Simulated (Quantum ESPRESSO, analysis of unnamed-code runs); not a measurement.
## Vibrations at Be_B in BAs (F-43m) from displaced atoms (Quantum ESPRESSO)

Aim: the highest vibrational modes at Be_B in BAs (F-43m), charge −1, from forces under small displacements. Model: a cell of 64 host atoms with 1 B taken out and 1 Be put in.

Main program and level: Quantum ESPRESSO 7.5; Quantum ESPRESSO plane-wave DFT, PBE, GBRV 1.5 PBE potentials; relaxation and finite-displacement force constants of a defect supercell.

**1. Starting point**

The cell holds 64 atoms: 31 B, 32 As and 1 Be. Its edges and angles: a = 9.639 Å, b = 9.639 Å, c = 9.639 Å, α = 90.0°, β = 90.0°, γ = 90.0°. It derives from BAs. Nearest the centre at fractional (0.500, 0.500, 0.500): Be57 at 0.04 Å, As8 at 2.08 Å, As53 at 2.09 Å, As31 at 2.10 Å, As46 at 2.11 Å, B59 at 3.38 Å, B42 at 3.39 Å, B27 at 3.39 Å. The cell carries charge −1.

The host's cell was relaxed beforehand at this level; the supercell's shortest repeat is 9.6 Å, and it is sampled at the zone centre.

**2. Relaxation**

Harmonic modes want a structure without forces; the start is slightly displaced and has no symmetry.

pw.in reads:

```
&CONTROL
  calculation = 'relax'
  prefix = 'pwscf'
  outdir = './tmp'
  pseudo_dir = './pseudo'
  tprnfor = .true.
  disk_io = 'low'
  nstep = 90
  forc_conv_thr = 0.00047
  etot_conv_thr = 0.0001
/
&SYSTEM
  ibrav = 0
  nat = 64
  ntyp = 3
  ecutwfc = 45
  ecutrho = 360
  nbnd = 137
  occupations = 'smearing'
  smearing = 'fd'
  degauss = 0.00073499
  tot_charge = -1
  nosym = .true.
/
&ELECTRONS
  conv_thr = 6d-08
  electron_maxstep = 100
  mixing_beta = 0.5
/
&IONS
  ion_dynamics = 'bfgs'
/
ATOMIC_SPECIES
B     10.8100 b_pbe_v1.4.uspp.F.UPF
As    74.9216 as_pbe_v1.uspp.F.UPF
Be     9.0122 be_pbe_v1.4.uspp.F.UPF
CELL_PARAMETERS angstrom
   9.6390034039    0.0000000000    0.0000000000
   0.0000000000    0.0000000000   -9.6390034039
   0.0000000000    9.6390034039    0.0000000000
ATOMIC_POSITIONS crystal
B     -0.0012479476    0.0003864948   -0.0020609376
B      0.0006542874    0.2498292774    0.2517678900
B      0.2491399827   -0.0011651813    0.2487787425
B      0.2525440126    0.2519192783    0.0004244766
As     0.1235087693    0.1246842789    0.3774899137
As     0.1223044908    0.3768101861    0.1248697539
As     0.3740207160    0.1261100422    0.1242405763
As     0.3758611551    0.3759172596    0.3749018270
B      0.0006374692    0.0025568360    0.5012914021
B     -0.0003995176    0.2502694603    0.7484737831
B      0.2479934356    0.0000589569    0.7500321979
B      0.2495263964    0.2506165425    0.4983692404
As     0.1233016985    0.1246501935    0.8728910547
As     0.1232736546    0.3738848624    0.6268211884
As     0.3718910427    0.1267144666    0.6254234808
As     0.3750514429    0.3780943497    0.8750678991
B     -0.0003632469    0.4985029564   -0.0003980547
B     -0.0018385409    0.7517101967    0.2511485242
B      0.2494844526    0.4977455170    0.2486920746
B      0.2508842404    0.7490010642    0.0037842074
As     0.1263149587    0.6259439952    0.3763082518
As     0.1248910233    0.8756171034    0.1271014447
As     0.3752938056    0.6240519510    0.1249669725
As     0.3744321372    0.8746228115    0.3747628979
B      0.0001603223    0.4986060026    0.4986539489
B     -0.0020206672    0.7519957848    0.7481308510
B      0.2515047805    0.5015111049    0.7494388294
B      0.2482321491    0.7516415193    0.5006553548
As     0.1230204205    0.6268622896    0.8759554822
As     0.1244982290    0.8756930209    0.6249894778
As     0.3749158202    0.6258043790    0.6270833692
As     0.3730402946    0.8753186524    0.8721416977
B      0.4994518256    0.0007224470    0.0004125285
B      0.4992551536    0.2508088385    0.2488775047
B      0.7502493412   -0.0001563053    0.2494081037
B      0.7529585847    0.2524526755    0.0007455929
As     0.6276976797    0.1264650062    0.3755412547
As     0.6264115292    0.3759573892    0.1250274753
As     0.8740141477    0.1249251183    0.1234540438
As     0.8766632685    0.3743451230    0.3744941612
B      0.5029188381   -0.0004007504    0.4981098814
B      0.4995231298    0.2515964003    0.7483516095
B      0.7499762136    0.0008272481    0.7506751685
B      0.7500846413    0.2495384981    0.5011238848
As     0.6263518050    0.1242405766    0.8757180135
As     0.6278425668    0.3747985199    0.6259697660
As     0.8761047986    0.1255255286    0.6235696804
As     0.8762343924    0.3725904744    0.8759816161
B      0.5000162979    0.4969697382   -0.0022756416
B      0.5017007352    0.7478589742    0.2483524167
B      0.7500504245    0.5006541453    0.2471772049
B      0.7492080553    0.7512325995    0.0024756421
As     0.6246053264    0.6255897489    0.3745693111
As     0.6235775385    0.8733243009    0.1253409381
As     0.8759710200    0.6267893174    0.1235566468
As     0.8751851440    0.8759806496    0.3739004359
Be     0.4973860971    0.4985735779    0.5030353111
B      0.4984844273    0.7479108518    0.7514133364
B      0.7462814309    0.5006037552    0.7491457445
B      0.7510087990    0.7503585921    0.4998109782
As     0.6249091638    0.6216386870    0.8778841037
As     0.6241832769    0.8708099094    0.6235586000
As     0.8734753435    0.6249430727    0.6241076847
As     0.8757520169    0.8743915701    0.8766013619
K_POINTS gamma
```

The run is started by

```
OMP_NUM_THREADS=1 mpirun -n 4 pw.x -in pw.in > pw.out
```

What it wrote:

```text
[shortened: banners, details of potentials and solvers, and blank lines are left out]
     gamma-point specific algorithms are used
     bravais-lattice index     =            0
     lattice parameter (alat)  =      18.2151  a.u.
     unit-cell volume          =    6043.5623 (a.u.)^3
     number of atoms/cell      =           64
     number of atomic types    =            3
     number of electrons       =       258.00
     number of Kohn-Sham states=          137
     kinetic-energy cutoff     =      45.0000  Ry
     charge density cutoff     =     360.0000  Ry
     scf convergence threshold =      6.0E-08
     mixing beta               =       0.5000
     number of iterations used =            8  plain     mixing
     energy convergence thresh.=      1.0E-04
     force convergence thresh. =      4.7E-04
     Exchange-correlation=  SLA  PW   PBX  PBC
                           (   1   4   3   4   0   0   0)
     nstep                     =           90
     crystal axes: (cart. coord. in units of alat)
               a(1) = (   1.000000   0.000000   0.000000 )
               a(2) = (   0.000000   0.000000  -1.000000 )
               a(3) = (   0.000000   1.000000   0.000000 )
     PseudoPot. # 1 for B  read from file:
     b_pbe_v1.4.uspp.F.UPF
     Pseudo is Ultrasoft + core correction, Zval =  3.0
     PseudoPot. # 2 for As read from file:
     as_pbe_v1.uspp.F.UPF
     Pseudo is Ultrasoft + core correction, Zval =  5.0
[...]
PseudoPot. # 3 for Be read from file:
     be_pbe_v1.4.uspp.F.UPF
     Pseudo is Ultrasoft, Zval =  4.0
[...]
atomic species   valence    mass     pseudopotential
     B                 3.00    10.81000     B ( 1.00)
     As                5.00    74.92160     As( 1.00)
     Be                4.00     9.01220     Be( 1.00)
     No symmetry found
     site n.     atom                  positions (alat units)
         1        B      tau(   1) = (  -0.0012479  -0.0020609  -0.0003865  )
         2        B      tau(   2) = (   0.0006543   0.2517679  -0.2498293  )
         3        B      tau(   3) = (   0.2491400   0.2487787   0.0011652  )
         4        B      tau(   4) = (   0.2525440   0.0004245  -0.2519193  )
[...]
number of k points=     1  Fermi-Dirac smearing, width (Ry)=  0.0007
                       cart. coord. in units 2pi/alat
        k(    1) = (   0.0000000   0.0000000   0.0000000), wk =   2.0000000
     Dense  grid:   348254 G-vectors     FFT dimensions: ( 120, 120, 120)
     Smooth grid:   123017 G-vectors     FFT dimensions: (  80,  80,  80)
     starting charge     256.9832, renormalised to     258.0000
     Self-consistent Calculation
     iteration #  1     ecut=    45.00 Ry     beta= 0.50
     total energy              =   -1513.30109729 Ry
     estimated scf accuracy    <       4.40992168 Ry
     iteration #  2     ecut=    45.00 Ry     beta= 0.50
     total energy              =   -1513.98629695 Ry
     estimated scf accuracy    <       0.32989963 Ry
     iteration #  3     ecut=    45.00 Ry     beta= 0.50
     total energy              =   -1514.02550052 Ry
     estimated scf accuracy    <       0.16654228 Ry
[...]
estimated scf accuracy    <       0.00001761 Ry
[... 65 further cycles ...]
     iteration #  4     ecut=    45.00 Ry     beta= 0.50
     total energy              =   -1514.08838903 Ry
     estimated scf accuracy    <       0.00000002 Ry
     iteration #  5     ecut=    45.00 Ry     beta= 0.50
     total energy              =   -1514.08838904 Ry
     estimated scf accuracy    <          6.7E-09 Ry
     iteration #  6     ecut=    45.00 Ry     beta= 0.50
     End of self-consistent calculation
          k = 0.0000 0.0000 0.0000 ( 15516 PWs)   bands (ev):
   -90.2050  -6.8571  -5.6023  -5.6016  -5.5535  -5.5534  -5.5532  -5.3828
    -4.4746  -4.4738  -4.4469  -4.4468  -4.4463  -4.4302  -4.4294  -4.4289
    -4.3767  -4.3757  -4.3751  -4.2641  -4.0372  -4.0365  -4.0355  -3.6158
    -2.8397  -2.8389  -2.8384  -2.6967  -2.6964  -2.6962  -2.4992  -2.4982
[...]
9.9679
     the Fermi energy is     9.2838 ev
!    total energy              =   -1514.08838904 Ry
     estimated scf accuracy    <          3.2E-10 Ry
     smearing contrib. (-TS)   =       0.00000000 Ry
     internal energy E=F+TS    =   -1514.08838904 Ry
     The total energy is F=E-TS. E is the sum of the following terms:
     one-electron contribution =     184.85659757 Ry
     hartree contribution      =      47.45478789 Ry
     xc contribution           =   -1109.88486999 Ry
     ewald contribution        =    -636.51490450 Ry
     convergence has been achieved in   6 iterations
     Forces acting on atoms (cartesian axes, Ry/au):
     atom    1 type  1   force =    -0.00016370    0.00021393   -0.00034202
     atom    2 type  1   force =     0.00000776    0.00027975    0.00022982
     atom    3 type  1   force =    -0.00029607   -0.00001187    0.00003213
     atom    4 type  1   force =    -0.00010652    0.00017461    0.00025909
[...]
Total force =     0.003025     Total SCF correction =     0.000026
     Energy error            =      1.9E-05 Ry
     Gradient error          =      6.3E-04 Ry/Bohr
     number of scf cycles    =  10
     number of bfgs steps    =   9
     energy             old  =   -1514.0883702212 Ry
     energy             new  =   -1514.0883890367 Ry
     CASE: energy            _new < energy            _old
     new trust radius        =       0.0021150086 bohr
     new conv_thr            =       0.0000000006 Ry
ATOMIC_POSITIONS (crystal)
B               -0.0001049724        0.0000595906       -0.0001078663
B               -0.0003295583        0.2502004543        0.2499870733
B                0.2500238289       -0.0000061694        0.2501411271
B                0.2499379995        0.2503050863       -0.0002877007
[...]
Self-consistent Calculation
     iteration #  1     ecut=    45.00 Ry     beta= 0.50
     total energy              =   -1514.08840255 Ry
     estimated scf accuracy    <       0.00000422 Ry
     iteration #  2     ecut=    45.00 Ry     beta= 0.50
     total energy              =   -1514.08840301 Ry
     estimated scf accuracy    <       0.00000061 Ry
     iteration #  3     ecut=    45.00 Ry     beta= 0.50
     total energy              =   -1514.08840314 Ry
     estimated scf accuracy    <       0.00000012 Ry
[...]
estimated scf accuracy    <       0.00000002 Ry
     iteration #  5     ecut=    45.00 Ry     beta= 0.50
     total energy              =   -1514.08840317 Ry
     estimated scf accuracy    <          7.6E-09 Ry
     iteration #  6     ecut=    45.00 Ry     beta= 0.50
     total energy              =   -1514.08840317 Ry
     estimated scf accuracy    <          6.5E-10 Ry
     iteration #  7     ecut=    45.00 Ry     beta= 0.50
     End of self-consistent calculation
          k = 0.0000 0.0000 0.0000 ( 15516 PWs)   bands (ev):
   -90.2050  -6.8570  -5.6018  -5.6011  -5.5535  -5.5534  -5.5531  -5.3837
    -4.4741  -4.4732  -4.4464  -4.4461  -4.4458  -4.4299  -4.4293  -4.4288
    -4.3768  -4.3761  -4.3760  -4.2646  -4.0370  -4.0365  -4.0360  -3.6166
    -2.8395  -2.8389  -2.8387  -2.6961  -2.6961  -2.6956  -2.4996  -2.4989
[...]
9.9680
     the Fermi energy is     9.2838 ev
!    total energy              =   -1514.08840317 Ry
     estimated scf accuracy    <          1.3E-10 Ry
     smearing contrib. (-TS)   =       0.00000000 Ry
     internal energy E=F+TS    =   -1514.08840317 Ry
     The total energy is F=E-TS. E is the sum of the following terms:
     one-electron contribution =     184.85530342 Ry
     hartree contribution      =      47.45551461 Ry
     xc contribution           =   -1109.88491937 Ry
     ewald contribution        =    -636.51430183 Ry
     convergence has been achieved in   7 iterations
     Forces acting on atoms (cartesian axes, Ry/au):
     atom    1 type  1   force =    -0.00017898    0.00011153   -0.00018377
     atom    2 type  1   force =     0.00007372    0.00027619   -0.00010341
     atom    3 type  1   force =    -0.00007979   -0.00006030    0.00005376
     atom    4 type  1   force =     0.00011839    0.00034028    0.00007422
[...]
Total force =     0.002191     Total SCF correction =     0.000023
     Energy error            =      1.4E-05 Ry
     Gradient error          =      4.5E-04 Ry/Bohr
     bfgs converged in  11 scf cycles and  10 bfgs steps
     (criteria: energy <  1.0E-04 Ry, force <  4.7E-04 Ry/Bohr)
     End of BFGS Geometry Optimization
     Final energy             =   -1514.0884031695 Ry
Begin final coordinates
ATOMIC_POSITIONS (crystal)
B               -0.0001049724        0.0000595906       -0.0001078663
B               -0.0003295583        0.2502004543        0.2499870733
B                0.2500238289       -0.0000061694        0.2501411271
B                0.2499379995        0.2503050863       -0.0002877007
[...]
End final coordinates
   JOB DONE.
```

Wall time 5 min (4 MPI ranks of Arm Neoverse V2, shared host); peak memory 2 GiB; 20 min of CPU time.

Relaxation path:

```csv
step,energy less that of the first step (eV)
0,0.0000
1,-0.2934
2,-0.4186
3,-0.4333
4,-0.4449
5,-0.4490
6,-0.4500
7,-0.4508
8,-0.4512
9,-0.4514
10,-0.4516
```

The atoms that moved most (Å):

```csv
atom,dx,dy,dz,length
As8,-0.044,-0.034,0.042,0.070
B59,0.048,0.022,0.022,0.057
As53,0.036,-0.031,-0.029,0.056
As31,-0.036,0.015,-0.029,0.049
As61,-0.004,-0.033,-0.031,0.045
B42,0.019,0.029,0.028,0.045
As32,0.021,0.037,-0.007,0.043
As46,0.005,0.025,0.032,0.041
```

First to last step the energy falls by 0.452 eV; the largest move, 0.07 Å, is that of As8.

**3. Displaced atoms**

Forces at +u and −u give one row of force constants by a central difference; the threshold is tighter, since small differences of forces are read.

5 atoms, the light atom and those nearest to it (As8, As31, As46, As53 and Be57) are moved by ±0.015 Å along x, y and z, one at a time: 30 runs. The first:

pw.in reads:

```
&CONTROL
  calculation = 'scf'
  prefix = 'pwscf'
  outdir = './tmp'
  pseudo_dir = './pseudo'
  tprnfor = .true.
  disk_io = 'low'
/
&SYSTEM
  ibrav = 0
  nat = 64
  ntyp = 3
  ecutwfc = 45
  ecutrho = 360
  nbnd = 137
  occupations = 'smearing'
  smearing = 'fd'
  degauss = 0.00073499
  tot_charge = -1
  nosym = .true.
/
&ELECTRONS
  conv_thr = 1d-09
  electron_maxstep = 100
  mixing_beta = 0.5
  startingpot = 'file'
  startingwfc = 'file'
/
ATOMIC_SPECIES
B     10.8100 b_pbe_v1.4.uspp.F.UPF
As    74.9216 as_pbe_v1.uspp.F.UPF
Be     9.0122 be_pbe_v1.4.uspp.F.UPF
CELL_PARAMETERS angstrom
   9.6390034039    0.0000000000    0.0000000000
   0.0000000000    0.0000000000   -9.6390034039
   0.0000000000    9.6390034039    0.0000000000
ATOMIC_POSITIONS crystal
B     -0.0001049724    0.0000595906   -0.0001078663
B     -0.0003295583    0.2502004543    0.2499870733
[... 5 atom lines left out ...]
As     0.3728150335    0.3715329943    0.3713936674
[... 22 atom lines left out ...]
As     0.3711465000    0.6288372008    0.6286750516
[... 12 atom lines left out ...]
B      0.7512582177    0.2487020327    0.5017052779
[... 1 atom line left out ...]
As     0.6283611165    0.3714913968    0.6285347261
[... 6 atom lines left out ...]
As     0.6283894498    0.6286365914    0.3713894298
[... 3 atom lines left out ...]
Be     0.4997361640    0.5001953039    0.5001107688
[... 6 atom lines left out ...]
As     0.8745518360    0.8749323960    0.8747637294
K_POINTS gamma
```

What it wrote:

```text
[shortened: banners, details of potentials and solvers, and blank lines are left out]
[banner, memory and clock lines left out]
     gamma-point specific algorithms are used
     bravais-lattice index     =            0
     lattice parameter (alat)  =      18.2151  a.u.
     unit-cell volume          =    6043.5623 (a.u.)^3
     number of atoms/cell      =           64
     number of atomic types    =            3
     number of electrons       =       258.00
     number of Kohn-Sham states=          137
     kinetic-energy cutoff     =      45.0000  Ry
     charge density cutoff     =     360.0000  Ry
     scf convergence threshold =      1.0E-09
     mixing beta               =       0.5000
     number of iterations used =            8  plain     mixing
     Exchange-correlation=  SLA  PW   PBX  PBC
                           (   1   4   3   4   0   0   0)
     crystal axes: (cart. coord. in units of alat)
               a(1) = (   1.000000   0.000000   0.000000 )
[...]
The initial density is read from file :
     ./tmp/pwscf.save/charge-density
     Self-consistent Calculation
     iteration #  1     ecut=    45.00 Ry     beta= 0.50
     total energy              =   -1514.08626379 Ry
     estimated scf accuracy    <       0.00556904 Ry
     iteration #  2     ecut=    45.00 Ry     beta= 0.50
[...]
total energy              =   -1514.08825269 Ry
     estimated scf accuracy    <          3.0E-09 Ry
     iteration # 11     ecut=    45.00 Ry     beta= 0.50
[...]
k = 0.0000 0.0000 0.0000 ( 15516 PWs)   bands (ev):
   -90.1995  -6.8567  -5.6017  -5.6010  -5.5539  -5.5530  -5.5509  -5.3839
[...]
the Fermi energy is     9.2865 ev
!    total energy              =   -1514.08825269 Ry
     estimated scf accuracy    <          2.9E-10 Ry
[...]
convergence has been achieved in  11 iterations
     Forces acting on atoms (cartesian axes, Ry/au):
     atom    1 type  1   force =    -0.00019660    0.00013845   -0.00021095
[...]
Total force =     0.012322     Total SCF correction =     0.000033
```

It took 36 s on 4 MPI ranks; peak memory 1.8 GiB; 2.4 min of CPU time.

Force on Be57 when it is itself moved (eV/Å):

```csv
move,Fx,Fy,Fz
−x,0.2026,-0.0071,0.0023
+x,-0.2029,-0.0070,0.0018
−y,-0.0004,0.1958,0.0021
+y,-0.0002,-0.2098,0.0020
−z,-0.0001,-0.0070,0.2049
+z,-0.0006,-0.0071,-0.2007
```

The 30 runs took 18 min together.

**4. The modes**

The force constants among the moved atoms are symmetrised, corrected on the diagonal by the sum over all atoms, weighted by the masses and diagonalised.

Frequencies (cm⁻¹): 193, 193, 193, 248, 248, 248, 261, 261, 261, 261, 263, 263, 658, 658, 659.

The highest, neighbours within 1.3 cm⁻¹ together:

```csv
mode (cm⁻¹),modes,mostly on,share
658,3,Be57,0.94
263,2,4 As atoms,1.00
261,4,4 As atoms,1.00
248,3,4 As atoms,1.00
```

**5. Results**

```json
{
  "atoms displaced": "5",
  "highest modes": "658 (3 modes), 263 (2 modes), 261 (4 modes), 248 (3 modes) cm⁻¹",
  "highest mode lies on": "Be57, share 0.94"
}
```

The highest mode lies at 658 cm⁻¹, with a share of 0.94 on Be57. In the relaxed cell the nearest neighbours of Be57 are As46 at 2.15 Å, As31 at 2.15 Å and As53 at 2.15 Å. The host's spectrum isn't part of this session; modes inside it are discrete here only because the other atoms are held. The runs told in this session's steps took 23 min of wall time together, on 4 MPI ranks. Limits: harmonic modes at zero temperature, one cell at the zone centre, and PBE's own bond lengths, which move frequencies by a few per cent; hydrogen in a bridge or a short hydrogen bond is strongly anharmonic, and modes on the outer displaced atoms depend on the cut.

[Logs are printed without paths, hosts, clocks, repeated set-up lines and the standing remarks that a program may print on its own settings, such as how far it seeks lower states.]

[Hosts, paths, dates, database ids (printed as entryN), source tags and the programs' standing remarks are cut or masked in the printed files.]
